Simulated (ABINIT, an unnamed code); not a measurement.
# Converging GW for VBiO4 (Clinobisvanite) in ABINIT

Aim: raise bands and screening cutoff together for VBiO4 (Clinobisvanite) and follow gap and time.

Calculated with ABINIT 10.8.3; LDA and many-body steps on it, plane waves.

**1. Starting point**

Symmetry: C2/c, No. 15, monoclinic system. Conventional cell: a = 7.247 Å, b = 11.697 Å, c = 5.090 Å, α = 90.00°, β = 134.22°, γ = 90.00°. Nearest to V lie 4 O at 1.69 to 1.77 Å. Bi has 8 O at 2.35 to 2.63 Å nearest. O has 1 V at 1.77 Å and 2 Bi at 2.35 to 2.37 Å nearest. O has 1 V at 1.69 Å and 2 Bi at 2.52 to 2.63 Å nearest. Farther neighbours and most contacts between anions are not listed.

The cell and positions come from the Crystallography Open Database and are kept as given unless a step says otherwise. Spin-orbit coupling is left out unless a step names it.

**2. Empty states on the mesh, 2×2×4 mesh, 341 bands**

This step: ABINIT 10.8.3; DFT, LDA, plane waves, norm-conserving pseudopotentials.

The sums over transitions need many empty states on a uniform mesh; this step solves for them.

run.abi

```
acell 3*1.0 Angstrom
rprim 
  3.623583094700 -5.848600000000 -0.000000000000
  3.623583094700 5.848600000000 0.000000000000
  -3.550011012700 0.000000000000 3.647394391800
ntypat 3
znucl 23 83 8
natom 12
typat 1 1 2 2 3 3 3 3 3 3 3 3
xred 
  0.870000000000 0.130000000000 0.750000000000
  0.130000000000 0.870000000000 0.250000000000
  0.366500000000 0.633500000000 0.750000000000
  0.633500000000 0.366500000000 0.250000000000
  0.938300000000 0.354700000000 0.638800000000
  0.645300000000 0.061700000000 0.861200000000
  0.061700000000 0.645300000000 0.361200000000
  0.354700000000 0.938300000000 0.138800000000
  0.811300000000 0.709900000000 0.879600000000
  0.290100000000 0.188700000000 0.620400000000
  0.188700000000 0.290100000000 0.120400000000
  0.709900000000 0.811300000000 0.379600000000
pp_dirpath "pseudos"
pseudos "V.upf, Bi.upf, O.upf"
ecut 42
ngkpt 2 2 4
nshiftk 1
shiftk 0 0 0
kptopt 1
chksymbreak 0
iscf -2
irdden 1
istwfk *1
nband 341
nbdbuf 30
tolwfr 1e-09
nstep 60
prtvol 0
indata_prefix "in"
outdata_prefix "out"
tmpdata_prefix "tmp"
```

Launch:

```console
> OMP_NUM_THREADS=1 mpirun -n 16 abinit run.abi > log
```

Numbers of over 12 decimals in the logs are rounded to 6 here.

What it wrote:

```text
.Version 10.8.3 of ABINIT. v10.8.2 released Aug 2026.

 Symmetries : space group C2/c (# 15); Bravais mC (1-face-center monocl.)
[... echo of the input left out ...]
== DATASET  1 ==================================================================
-   mpi_nproc: 16, omp_nthreads: 1 (-1 if OMP is not activated)
-    --> not optimal distribution: autoparal keyword recommended in input file <--

--- !DatasetInfo
iteration_state: {dtset: 1, }
dimensions: {natom: 12, nkpt: 9, mband: 341, nsppol: 1, nspinor: 1, nspden: 1, mpw: 13589, }
[...]
2.90795    2.92277    2.92749    2.94073    2.94119    2.95199    2.95665    2.95779
   2.97934    2.98777    2.99163    2.99289    3.01154    3.01457    3.01936    3.02294
   3.02385    3.02660    3.05083    3.05742    3.07544
 prteigrs : prtvol=0 or 1, do not print more k-points.

== END DATASET(S) ==============================================================
================================================================================

 -outvars: echo values of variables after computation  --------
            nband         341
             nkpt           9
          spgroup          15
 [... the other variables as echoed above ...]

 Calculation completed.
```

It took 10 min on 16 MPI ranks of Arm Neoverse N1, shared host; peak memory 2.3 GiB; 2.8 h of CPU time.

This step gave:

| Property | Result |
| --- | --- |
| gap | 2.325 eV |
| k of the valence top | 0, 0, 0.25 |
| k of the conduction bottom | 0.5, 0, 0.5 |
| least direct gap | 2.381 eV |
| k points computed | 9 |
| lowest point of the top converged band, above the valence top | 70.9061 eV |

On this mesh the gap is 2.325 eV.

The density comes from a self-consistent run that is not shown.

**3. Screening, 2×2×4 mesh, 91 bands, screening to 62.6 eV**

The RPA dielectric matrix is built and inverted for each q.

This step: RPA screening on LDA, plane waves, norm-conserving pseudopotentials.

run.abi: that of step 2 with these lines changed.

```diff
@@ -30,10 +30,11 @@
 chksymbreak 0
-iscf -2
-irdden 1
 istwfk *1
-nband 341
-nbdbuf 30
-tolwfr 1e-09
-nstep 60
-prtvol 0
+occopt 1
+irdwfk 1
+optdriver 3
+nband 91
+ecuteps 2.3
+inclvkb 2
+awtr 1
+symchi 1
 indata_prefix "in"
```

What it wrote:

```text
.Version 10.8.3 of ABINIT. v10.8.2 released Aug 2026.

 Symmetries : space group C2/c (# 15); Bravais mC (1-face-center monocl.)
[... echo of the input left out ...]
== DATASET  1 ==================================================================
-   mpi_nproc: 16, omp_nthreads: 1 (-1 if OMP is not activated)

--- !DatasetInfo
iteration_state: {dtset: 1, }
dimensions: {natom: 12, nkpt: 9, mband: 91, nsppol: 1, nspinor: 1, nspden: 1, mpw: 13589, }
cutoff_energies: {ecut:  42.0, pawecutdg:  -1.0, }
electrons: {nelect:   1.20000000E+02, charge:   0.00000000E+00, occopt:   1.00000000E+00, tsmear:   1.00000000E-02, }

 SCREENING: Calculation of the susceptibility and dielectric matrices

 Based on a program developped by R.W. Godby, V. Olevano, G. Onida, and L. Reining.
 Incorporated in ABINIT by V. Olevano, G.-M. Rignanese, and M. Torrent.
.Using double precision arithmetic ; gwpc =  8

[... cell and pseudopotentials left out ...]
--------------------------------------------------------------------------------

 ==== K-mesh for the wavefunctions ====
 Number of points in the irreducible wedge :     9
[... list of points left out ...]
 Together with  4 symmetry operations and time-reversal symmetry
 yields    16 points in the full Brillouin Zone.

 ==== Q-mesh for the screening function ====
 Number of points in the irreducible wedge :     9
[... list of points left out ...]
 Together with  4 symmetry operations and time-reversal symmetry
 yields    16 points in the full Brillouin Zone.

 setmesh: FFT mesh size selected  =    40x   40x   30
          total number of points  =        48000

 vcoul_init : cutoff-mode = AUXILIARY_FUNCTION
 q-points for optical limit:   1
     1)      0.000010    0.000020    0.000030

- screening: taking advantage of time-reversal symmetry
- Maximum band index for partially occupied states nbvw = 60
- Remaining bands to be divided among processors   nbcw = 31
- Number of bands treated by each node ~1

 Number of electrons calculated from density =  120.0000; Expected =  120.0000
 average of density, n =  0.115022
 r_s =    1.2756
 omega_plasma =   32.7150 [eV]

 calculating chi0 at frequencies [eV] :
  1    0.000000E+00    0.000000E+00
  2    0.000000E+00    3.271497E+01

--------------------------------------------------------------------------------
  q-point number  1        q = ( 0.000000, 0.000000, 0.000000) [r.l.u.]
--------------------------------------------------------------------------------
[... chi0 elements left out ...]
 For q-point:  0.000010 0.000020 0.000030
  dielectric constant =   7.1904
  dielectric constant without local fields =   8.1603

  Average fulfillment of the sum rule on Im[epsilon] for q-point    1 :     17.25  [%]
[... wings left out ...]
  q-point number  2        q = ( 0.500000, 0.000000, 0.000000) [r.l.u.]
--------------------------------------------------------------------------------
[... chi0 elements left out ...]
  Average fulfillment of the sum rule on Im[epsilon] for q-point    2 :     22.03  [%]

 [... 7 further q-points ...]
```

The job ended after 75 s (16 MPI ranks; peak memory 12 GiB).

This step gave:

| Item | Value |
| --- | --- |
| ε∞ with local fields, on this mesh, along the program's q direction | 7.190 |
| the same without local fields | 8.160 |
| plasma frequency | 32.72 eV |
| plane waves in the screening matrix | 191 |

Local fields lower ε∞ by 12 %. On a Γ-centred mesh this coarse the value itself is usually too large, while a short band sum pulls it down.

**4. 91 bands, 62.6 eV**

The self-energy is evaluated for the states that the input lists, and the levels follow from it, in one-shot runs by the linearised quasiparticle equation.

This step: G0W0 on LDA, plane waves, norm-conserving pseudopotentials.

run.abi: that of step 3 with these lines changed.

```diff
@@ -33,8 +33,21 @@
 irdwfk 1
-optdriver 3
+optdriver 4
 nband 91
+gwcalctyp 0
+ecutsigx 42
+symsigma 1
+nkptgw 4
+kptgw 
+  0.0000000000 0.0000000000 0.2500000000
+  0.5000000000 0.0000000000 0.5000000000
+  0.5000000000 0.0000000000 0.0000000000
+  0.0000000000 0.0000000000 0.0000000000
+bdgw 
+  59 62
+  59 62
+  59 62
+  59 62
 ecuteps 2.3
-inclvkb 2
-awtr 1
-symchi 1
+irdscr 1
+ppmodel 1
 indata_prefix "in"
```

What it wrote:

```text
.Version 10.8.3 of ABINIT. v10.8.2 released Aug 2026.

 Symmetries : space group C2/c (# 15); Bravais mC (1-face-center monocl.)
[... echo of the input left out ...]
== DATASET  1 ==================================================================
-   mpi_nproc: 16, omp_nthreads: 1 (-1 if OMP is not activated)

--- !DatasetInfo
iteration_state: {dtset: 1, }
dimensions: {natom: 12, nkpt: 9, mband: 91, nsppol: 1, nspinor: 1, nspden: 1, mpw: 13589, }
cutoff_energies: {ecut:  42.0, pawecutdg:  -1.0, }
electrons: {nelect:   1.20000000E+02, charge:   0.00000000E+00, occopt:   1.00000000E+00, tsmear:   1.00000000E-02, }

 SIGMA: Calculation of the GW corrections

 Based on a program developped by R.W. Godby, V. Olevano, G. Onida, and L. Reining.
 Incorporated in ABINIT by V. Olevano, G.-M. Rignanese, and M. Torrent.
.Using double precision arithmetic ; gwpc =  8

[... cell and pseudopotentials left out ...]
--------------------------------------------------------------------------------

 ==== K-mesh for the wavefunctions ====
 Number of points in the irreducible wedge :     9
[... list of points left out ...]
 Together with  4 symmetry operations and time-reversal symmetry
 yields    16 points in the full Brillouin Zone.

 ==== Q-mesh for screening function ====
 Number of points in the irreducible wedge :     9
[... list of points left out ...]
 Together with  4 symmetry operations and time-reversal symmetry
 yields    16 points in the full Brillouin Zone.

 vcoul_init : cutoff-mode = AUXILIARY_FUNCTION
 q-points for optical limit:   1
     1)      0.000010    0.000020    0.000030
 setmesh: FFT mesh size selected  =    60x   60x   48
          total number of points  =       172800

 Number of electrons calculated from density =  120.0000; Expected =  120.0000
 average of density, n =  0.115022
 r_s =    1.2756
 omega_plasma =   32.7150 [eV]

 === KS Band Gaps ===
  >>>> For spin  1
   Minimum direct gap =   2.3811 [eV], located at k-point      :   0.5000  0.0000  0.0000
   Fundamental gap    =   2.3246 [eV], Top of valence bands at :   0.0000  0.0000  0.2500
                                       Bottom of conduction at :   0.5000  0.0000  0.5000
 SIGMA fundamental parameters:
 PLASMON POLE MODEL  1
 number of plane-waves for SigmaX                13521
 number of plane-waves for SigmaC and W            191
 number of plane-waves for wavefunctions         13521
 number of bands                                    91
 number of independent spin polarizations            1
 number of spinorial components                      1
 number of k-points in IBZ                           9
 number of q-points in IBZ                           9
 number of symmetry operations                       4
 number of k-points in BZ                           16
 number of q-points in BZ                           16
 number of frequencies for dSigma/dE                 9
 frequency step for dSigma/dE [eV]                0.25
 number of omega for Sigma on real axis              0
 max omega for Sigma on real axis  [eV]           0.00
 zcut for avoiding poles [eV]                     0.10

 EPSILON^-1 parameters (SCR file):
 dimension of the eps^-1 matrix on file            191
 dimension of the eps^-1 matrix used               191
 number of plane-waves for wavefunctions         13521
 number of bands                                    91
 number of q-points in IBZ                           9
 number of frequencies                               2
 number of real frequencies                          1
 number of imag frequencies                          1

 matrix elements of self-energy operator (all in [eV])

 Perturbative Calculation

--- !SelfEnergy_ee
iteration_state: {dtset: 1, }
kpoint     : [   0.000,    0.000,    0.250, ]
spin       : 1
KS_gap     :    2.627
QP_gap     :    4.133
Delta_QP_KS:    1.506
data: !SigmaeeData |
     Band     E0 <VxcDFT>   SigX SigC(E0)      Z dSigC/dE  Sig(E)    E-E0       E
       59   4.879 -19.724 -24.209   5.079   0.746  -0.341 -19.281   0.443   5.322
       60   5.384 -19.614 -22.603   3.956   0.764  -0.308 -18.874   0.739   6.123
       61   8.011 -20.594 -14.004  -3.644   0.762  -0.312 -18.348   2.245  10.256
       62   8.173 -21.252 -14.454  -3.752   0.758  -0.319 -18.943   2.309  10.483

--- !SelfEnergy_ee
iteration_state: {dtset: 1, }
kpoint     : [   0.500,    0.000,    0.500, ]
spin       : 1
KS_gap     :    2.462
QP_gap     :    4.015
Delta_QP_KS:    1.552
data: !SigmaeeData |
     Band     E0 <VxcDFT>   SigX SigC(E0)      Z dSigC/dE  Sig(E)    E-E0       E
       59   4.988 -19.874 -24.006   4.822   0.750  -0.334 -19.356   0.518   5.506
       60   5.246 -19.529 -22.513   3.943   0.768  -0.302 -18.792   0.737   5.982
[...]
--- !SelfEnergy_ee
iteration_state: {dtset: 1, }
kpoint     : [   0.500,    0.000,    0.000, ]
spin       : 1
KS_gap     :    2.381
QP_gap     :    3.933
Delta_QP_KS:    1.552
data: !SigmaeeData |
     Band     E0 <VxcDFT>   SigX SigC(E0)      Z dSigC/dE  Sig(E)    E-E0       E
[...]
--- !SelfEnergy_ee
iteration_state: {dtset: 1, }
kpoint     : [   0.000,    0.000,    0.000, ]
spin       : 1
KS_gap     :    2.965
QP_gap     :    4.782
Delta_QP_KS:    1.816
data: !SigmaeeData |
     Band     E0 <VxcDFT>   SigX SigC(E0)      Z dSigC/dE  Sig(E)    E-E0       E
[...]
60   5.001 -20.090 -24.285   4.891   0.752  -0.330 -19.567   0.523   5.523
       61   7.966 -20.896 -14.115  -3.707   0.761  -0.314 -18.557   2.339  10.305
       62   8.407 -21.599 -14.724  -3.800   0.754  -0.325 -19.279   2.320  10.726

== END DATASET(S) ==============================================================
================================================================================

 -outvars: echo values of variables after computation  --------
           etotal      0.0000000000E+00
            nband          91
             nkpt           9
          spgroup          15
 [... the other variables as echoed above ...]

 Calculation completed.
```

Elapsed: 17 s, on 16 MPI ranks; peak memory 5.3 GiB; 4.5 min of CPU time.

Numbers from this step:

```yaml
g0w0_gap_on_the_mesh: 3.874 eV
starting_gap_on_the_mesh: 2.325 eV
k_of_the_valence_top: 0, 0, 0.25
k_of_the_conduction_bottom: 0.5, 0, 0.5
z_at_the_valence_top: 0.764
z_at_the_conduction_bottom: 0.76
least_direct_g0w0_gap_on_the_computed_points: 3.933 eV
```

The gap on the mesh goes from 2.32 eV to 3.87 eV, a correction of +1.55 eV.

**5. Screening, 2×2×4 mesh, 162 bands, screening to 114.3 eV**

This step: RPA screening on LDA, plane waves, norm-conserving pseudopotentials.

run.abi: that of step 4 with these lines changed.

```diff
@@ -33,21 +33,8 @@
 irdwfk 1
-optdriver 4
-nband 91
-gwcalctyp 0
-ecutsigx 42
-symsigma 1
-nkptgw 4
-kptgw 
-  0.0000000000 0.0000000000 0.2500000000
-  0.5000000000 0.0000000000 0.5000000000
-  0.5000000000 0.0000000000 0.0000000000
-  0.0000000000 0.0000000000 0.0000000000
-bdgw 
-  59 62
-  59 62
-  59 62
-  59 62
-ecuteps 2.3
-irdscr 1
-ppmodel 1
+optdriver 3
+nband 162
+ecuteps 4.2
+inclvkb 2
+awtr 1
+symchi 1
 indata_prefix "in"
```

What it wrote:

```text
.Version 10.8.3 of ABINIT. v10.8.2 released Aug 2026.

 Symmetries : space group C2/c (# 15); Bravais mC (1-face-center monocl.)
[... echo of the input left out ...]
== DATASET  1 ==================================================================
-   mpi_nproc: 16, omp_nthreads: 1 (-1 if OMP is not activated)

--- !DatasetInfo
iteration_state: {dtset: 1, }
dimensions: {natom: 12, nkpt: 9, mband: 162, nsppol: 1, nspinor: 1, nspden: 1, mpw: 13589, }
cutoff_energies: {ecut:  42.0, pawecutdg:  -1.0, }
electrons: {nelect:   1.20000000E+02, charge:   0.00000000E+00, occopt:   1.00000000E+00, tsmear:   1.00000000E-02, }

 SCREENING: Calculation of the susceptibility and dielectric matrices

 Based on a program developped by R.W. Godby, V. Olevano, G. Onida, and L. Reining.
 Incorporated in ABINIT by V. Olevano, G.-M. Rignanese, and M. Torrent.
.Using double precision arithmetic ; gwpc =  8

[... cell and pseudopotentials left out ...]
--------------------------------------------------------------------------------

 ==== K-mesh for the wavefunctions ====
 Number of points in the irreducible wedge :     9
[... list of points left out ...]
 Together with  4 symmetry operations and time-reversal symmetry
 yields    16 points in the full Brillouin Zone.

 ==== Q-mesh for the screening function ====
 Number of points in the irreducible wedge :     9
[... list of points left out ...]
 Together with  4 symmetry operations and time-reversal symmetry
 yields    16 points in the full Brillouin Zone.

 setmesh: FFT mesh size selected  =    40x   40x   30
          total number of points  =        48000

 vcoul_init : cutoff-mode = AUXILIARY_FUNCTION
 q-points for optical limit:   1
     1)      0.000010    0.000020    0.000030

- screening: taking advantage of time-reversal symmetry
- Maximum band index for partially occupied states nbvw = 60
- Remaining bands to be divided among processors   nbcw = 102
- Number of bands treated by each node ~6

 Number of electrons calculated from density =  120.0000; Expected =  120.0000
 average of density, n =  0.115022
 r_s =    1.2756
 omega_plasma =   32.7150 [eV]

 calculating chi0 at frequencies [eV] :
  1    0.000000E+00    0.000000E+00
  2    0.000000E+00    3.271497E+01

--------------------------------------------------------------------------------
  q-point number  1        q = ( 0.000000, 0.000000, 0.000000) [r.l.u.]
--------------------------------------------------------------------------------
[... chi0 elements left out ...]
 For q-point:  0.000010 0.000020 0.000030
  dielectric constant =   7.3071
  dielectric constant without local fields =   8.4635

  Average fulfillment of the sum rule on Im[epsilon] for q-point    1 :     41.69  [%]
[... wings left out ...]
  q-point number  2        q = ( 0.500000, 0.000000, 0.000000) [r.l.u.]
--------------------------------------------------------------------------------
[... chi0 elements left out ...]
  Average fulfillment of the sum rule on Im[epsilon] for q-point    2 :     47.61  [%]

 [... 7 further q-points ...]
```

Wall time 4.6 min (16 MPI ranks); peak memory 13 GiB.

This step gave:

* ε∞ with local fields, on this mesh, along the program's q direction: 7.307
* the same without local fields: 8.463
* plasma frequency: 32.72 eV
* plane waves in the screening matrix: 419

(Continued in part 2 of 2.)

[Paths, hosts, dates, memory and timing lines, banners, echoed tables and standing remarks are left out of the program output.]

[Logs are printed without paths, hosts, clocks, repeated set-up lines and the standing remarks that a program may print on its own settings, such as how far it seeks lower states.]

[Runs of the session that timed out or met a known fault of the program may be left out.]

[Hosts, paths, dates, database ids (printed as entryN), source tags and the programs' standing remarks are cut or masked in the printed files.]

[G0W0 gaps are taken among the corrected bands and points alone; a level outside them can change the order at an edge.]

[Where the unnamed code stands beside ABINIT at settings called matched, ABINIT's density can come from a denser mesh and the files from another edition; pairs whose starting gaps differed by over 0.03 eV were left out, so agreement reads better than it is.]
